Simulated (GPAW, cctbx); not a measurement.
# Bonding in AlCu2HgBr6 as X-rays see it

Question: by how much does bonding change the X-ray structure factors of AlCu2HgBr6, how firmly does DFT give the change, and what does a routine refinement make of it?

The cell comes from substitution in a known structure type and wasn't matched to any measured phase. All numbers below are calculated.

## 1. Relax the structure

The density hangs on the geometry, so cell and atoms are relaxed first, with the symmetry held. The cutoff is set higher than for the density because stress converges slowly with plane waves.

Settings: GPAW 26.7.0, PBE, 570 eV, 3×3×3 k-points, Fermi–Dirac width 0.05 eV, BFGS to 0.03 eV/Å.

```text
cell
1.0
     0.000000000    5.182000000    5.182000000
     5.182000000    0.000000000    5.182000000
     5.182000000    5.182000000    0.000000000
Hg Br Cu Al
1 6 2 1
Direct
0.500000000 0.500000000 0.500000000
0.766700000 0.766700000 0.233300000
0.766700000 0.233300000 0.766700000
0.233300000 0.766700000 0.233300000
0.233300000 0.766700000 0.766700000
0.233300000 0.233300000 0.766700000
0.766700000 0.233300000 0.233300000
0.250000000 0.250000000 0.250000000
0.750000000 0.750000000 0.750000000
0.000000000 0.000000000 0.000000000
```

```console
$ OMP_NUM_THREADS=1 mpirun -n 4 gpaw python run.py > gpaw.log
```

```text
BFGS:    0      -21.662936        0.605092
BFGS:    1      -21.705100        0.566422
BFGS:    2      -21.810225        0.401515
BFGS:    3      -21.822694        0.365227
...
BFGS:    6      -21.943792        0.266097
BFGS:    7      -21.962324        0.106414
BFGS:    8      -21.965498        0.010606
cell  7.5601 7.5601 7.5601  60.00 60.00 60.00
volume 305.541 A^3, largest force 0.010 eV/A, largest stress 0.05 GPa
```

After 8 steps the volume has changed by +9.8 % and the energy by -0.303 eV; the largest stress left is 0.05 GPa. It took 2.4 min on 4 cores of Arm Neoverse V2 (shared host), peak memory 1.6 GiB.

Relaxed structure: Fm-3m (no. 225), a = 10.6916 Å, b = 10.6916 Å, c = 10.6916 Å, α = 90.00°, β = 90.00°, γ = 90.00°.

| atom | mult. | x | y | z |
| --- | --- | --- | --- | --- |
| Hg1 | 4 | 1/2 | 0 | 0 |
| Br1 | 24 | 0 | 0 | 0.7647 |
| Cu1 | 8 | 1/4 | 3/4 | 3/4 |
| Al1 | 4 | 0 | 0 | 0 |

## 2. Density and charge transfer

X-rays see the whole electron density, so the PAW density is rebuilt with its core regions. Subtracting spherical free atoms from the same code cancels the cores and leaves the deformation density Δρ, the part due to bonding.

Settings: PBE, 450 eV, 3×3×3 k-points, Fermi–Dirac width 0.05 eV; primitive cell of 10 atoms.

```console
$ OMP_NUM_THREADS=1 mpirun -n 4 gpaw python run.py > gpaw.log
```

```text
|iter:   1|       0s |  -23.397845 | -0.47 |       |
|iter:   2|       1s |  -23.040735 | -1.89 | -1.26 |
|iter:   3|       2s |  -22.176735 | -1.44 | -1.31 |
...
|iter:  11|      10s |  -21.842281c| -6.32 | -4.48c|
|iter:  12|      11s |  -21.842281c| -6.45 | -4.82c|
|iter:  13|      12s |  -21.842283c| -7.57c| -5.15c|
```

```text
grid (80, 80, 80)  electrons 361.000  moved by bonding 1.676 e
deformation density beyond 0.5 A of the nuclei: max 0.082, min -0.063 e/A^3
atom        x       y       z   Voronoi charge  moment
Hg1    0.5000  0.5000  0.5000      0.348       0.00
Br2    0.7647  0.7647  0.2353     -0.221       0.00
Br3    0.7647  0.2353  0.7647     -0.221       0.00
Br4    0.2353  0.7647  0.2353     -0.221       0.00
Br5    0.2353  0.7647  0.7647     -0.221       0.00
Br6    0.2353  0.2353  0.7647     -0.221       0.00
Br7    0.7647  0.2353  0.2353     -0.221       0.00
Cu8    0.2500  0.2500  0.2500      0.375       0.00
Cu9    0.7500  0.7500  0.7500      0.375       0.00
Al10   0.0000  0.0000  0.0000      0.229       0.00
mean inner potential of superposed free atoms 11.024 V
total magnetic moment 0.000 muB
```

Deformation density in a plane through the shortest contact of the Br atom at the origin, in 0.01 e/Å³ (clipped at ±99); x from -1.6 to 4.1 Å, y from 2.4 down to -2.4 Å:

```text
  1   1   0   0   0   0   0   1   2   3   .   .   0   3   2   1
  1   0   0   0   0   0   0   0   1   0  -4  -5  -2   1   1   0
  0   0   0   1   1   0   0   0   0   2   5   6   4   1   0   0
 -1   0   1   1   2   1   0   0   0   1   5   6   3   0   0   0
 -1   0   1   2   4   2   1   2   0  -3  -3  -2  -3  -2   1   2
 -1   1  -1  -1   .  -2   0   5   2  -5  -3   .  -4  -2   4   4
 -1   1  -3  -2   .   .  -2   8   4  -3   .   .  -1  -1   7   6
 -1   1  -1  -1   .  -2   0   6   2  -5  -3   .  -5  -2   4   4
 -1   0   1   2   4   2   1   2   0  -3  -3  -2  -3  -2   1   2
 -1   0   1   1   2   1   0   0   0   1   5   6   3   0   0   0
  0   0   0   1   1   0   0   0   0   2   5   5   4   1   0   0
  1   0   0   0   0   0   0   0   1   0  -4  -5  -2   1   1   0
  1   1   0   0   0   0   0   1   2   3   .   .   0   3   2   1
```

Atoms in or within 0.15 Å of the plane: Br (0.0, 0.0), Al (2.5, 0.0) Å. Dots mark points within about 0.45 Å of a nucleus; large values next to them are atomic features.

Br gains most (-0.22 e) and Cu loses most (+0.38 e); Br is the most electronegative element, but the order of the others doesn't follow electronegativity. Such charges fall far short of formal ones, since overlapping free atoms already put density on their neighbours. Along the shortest contact from the Br atom at the map's origin, Br–Al at 2.52 Å, Δρ is +0.07 e/Å³ at the midpoint and highest, +0.08, 1.13 Å from Br (points within 0.5 Å of a nucleus left out): a modest build-up. At the midpoints of other shortest contacts it is +0.01 (Hg–Br, 2.83 Å) e/Å³. Point values carry grid noise of about 0.01 e/Å³. The run needed 13 iterations, 21 s.

## 3. Structure factors

The Fourier components of Δρ, added to those of the free atoms, give the static X-ray structure factors; the Mott–Bethe relation turns them into the Fourier components V of the potential that fast electrons feel.

```text
static structure factors of the conventional cell: F in electrons, V (Mott-Bethe) in volts
   h  k  l      d  |F| table  |F| free   |F| DFT   change   |V| free  |V| DFT  change %
   1  1  1  6.1728   188.848   188.732   187.947   -0.785     0.271    0.383     41.3
   0  2  0  5.3458   399.553   399.752   400.895    1.143     2.679    2.557     -4.6
   0  2  2  3.7801   305.026   304.449   301.237   -3.212     1.557    1.729     11.1
   1  3  1  3.2236   268.537   268.400   268.449    0.049     0.955    0.954     -0.2
   2  2  2  3.0864   571.615   571.078   572.667    1.588     4.097    4.040     -1.4
   0  4  0  2.6729  1170.747  1170.147  1170.591    0.444     6.833    6.821     -0.2
   1  3  3  2.4528   334.731   334.725   335.312    0.588     1.365    1.351     -1.0
   0  4  2  2.3907   327.349   328.681   328.650   -0.032     1.655    1.656      0.0
   2  4  2  2.1824   258.366   256.810   257.437    0.627     1.033    1.022     -1.1
   3  3  3  2.0576   394.067   393.992   394.801    0.808     1.643    1.630     -0.8
   1  5  1  2.0576    93.502    93.319    93.484    0.166     0.024    0.026     11.0
   0  4  4  1.8900  1029.536  1027.972  1027.586   -0.386     5.069    5.074      0.1
   1  5  3  1.8072   163.143   162.937   163.387    0.450     0.382    0.376     -1.4
   2  4  4  1.7819   287.530   288.359   287.473   -0.886     1.175    1.186      0.9
```

The largest X-ray change is -3.21 e on 022, 1.1 % of |F|. For electrons V goes as (Z − F)/g², so a change of F counts against Z − F, which is small at low angle and wherever the atoms' terms cancel: |V| of 111 moves by +41.3 % (0.27 to 0.38 V) against -0.4 % in |F|. The tabulated Hartree–Fock atoms differ from the free DFT atoms by up to 1.57 e, so the choice of reference atom matters too.

## 4. Convergence

Cutoff and k-mesh: one is changed at a time, to find what the result needs.

```
         run  ΔF 022 (e)  ΔF 222 (e)  ΔF 020 (e)  q(Br) (e)  moved (e)   time
450 eV 3×3×3      -3.212      +1.588      +1.143     -0.221      1.676   21 s
250 eV 3×3×3      -3.234      +1.572      +1.165     -0.215      1.637  9.9 s
350 eV 3×3×3      -3.222      +1.568      +1.135     -0.219      1.662   16 s
750 eV 3×3×3      -3.209      +1.597      +1.147     -0.221      1.674   37 s
450 eV 1×1×1      -3.107      +1.692      +2.897     -0.239      1.844   10 s
450 eV 2×2×2      -3.283      +1.762      +0.785     -0.222      1.678   16 s
```

Within 0.06 e of the base on all three: 250 eV 3×3×3, 350 eV 3×3×3 and 750 eV 3×3×3. The largest error, 1.754 e, comes with 450 eV 1×1×1. The moved charge is off by up to 10 % among these runs. Times are from shared hosts.

## 5. What a spherical-atom refinement makes of it

Routine crystallography fits spherical atoms. To see the bias, intensities are simulated from tabulated atoms plus the DFT change ΔF, so that bonding alone can misfit (10176 reflections of the full sphere, merged to the counts below, to 0.5 Å, 1.5 % proportional noise plus counting noise, assumed isotropic U as listed, Δρ smeared by the mean U) and refined with cctbx over different ranges.

| range | data | R1 | GooF | U Hg1 (true 0.0038) | U Br1 (true 0.0052) | U Cu1 (true 0.0056) | U Al1 (true 0.0072) | largest shift (Å) | Δρ max, min (e/Å³) |
| --- | --- | --- | --- | --- | --- | --- | --- | --- | --- |
| all data | 307 | 0.0030 | 1.05 | 0.0038 | 0.0052 | 0.0056 | 0.0072 | 0.0001 | 0.23, -0.34 |
| low resolution, d > 0.84 | 79 | 0.0030 | 1.27 | 0.0038 | 0.0052 | 0.0055 | 0.0073 | 0.0003 | 0.13, -0.24 |
| high order, d < 0.75 | 199 | 0.0029 | 0.94 | 0.0038 | 0.0052 | 0.0056 | 0.0072 | 0.0001 | 0.18, -0.17 |
| occupancies free, d > 0.7 | 128 | 0.0027 | 1.13 | 0.0038 | 0.0052 | 0.0056 | 0.0063 | 0.0001 | 0.15, -0.21 |

With all data GooF is 1.05, so at this noise the bonding hardly shows; the top residual peak lies 1.14 Å from Br and 1.37 Å from Al, between them. No U is off by more than 3 s.u. at low resolution. With Hg1 held at 1 and the scale free, the other occupancies refine to Br1 1.000(0.001), Cu1 1.002(0.002) and Al1 0.981(0.005), on sites that are all full: they absorb part of the misfit, and only ratios to the fixed site mean anything.

## 6. Answer

Bonding moves 1.68 e in the primitive cell of AlCu2HgBr6 and changes the structure factors of the conventional cell in the table above by at most 3.21 e (022, 1.1 %). The shortest bond, Br–Al, has Δρ = +0.07 e/Å³ at its midpoint. Within 0.06 e of the base on all three: 250 eV 3×3×3, 350 eV 3×3×3 and 750 eV 3×3×3. The largest error, 1.754 e, comes with 450 eV 1×1×1. The moved charge is off by up to 10 % among these runs. With all data GooF is 1.05, so at this noise the bonding hardly shows. Limits: static density, frozen cores, no spin–orbit coupling; no Hubbard U on Cu.

[Outputs are excerpts: Python notices, other lines and further rows are left out; steps that failed or that the build refused (PBEsol, TPSS) are not shown.]

[Logs are printed without paths, hosts, clocks, repeated set-up lines and the standing remarks that a program may print on its own settings, such as how far it seeks lower states.]
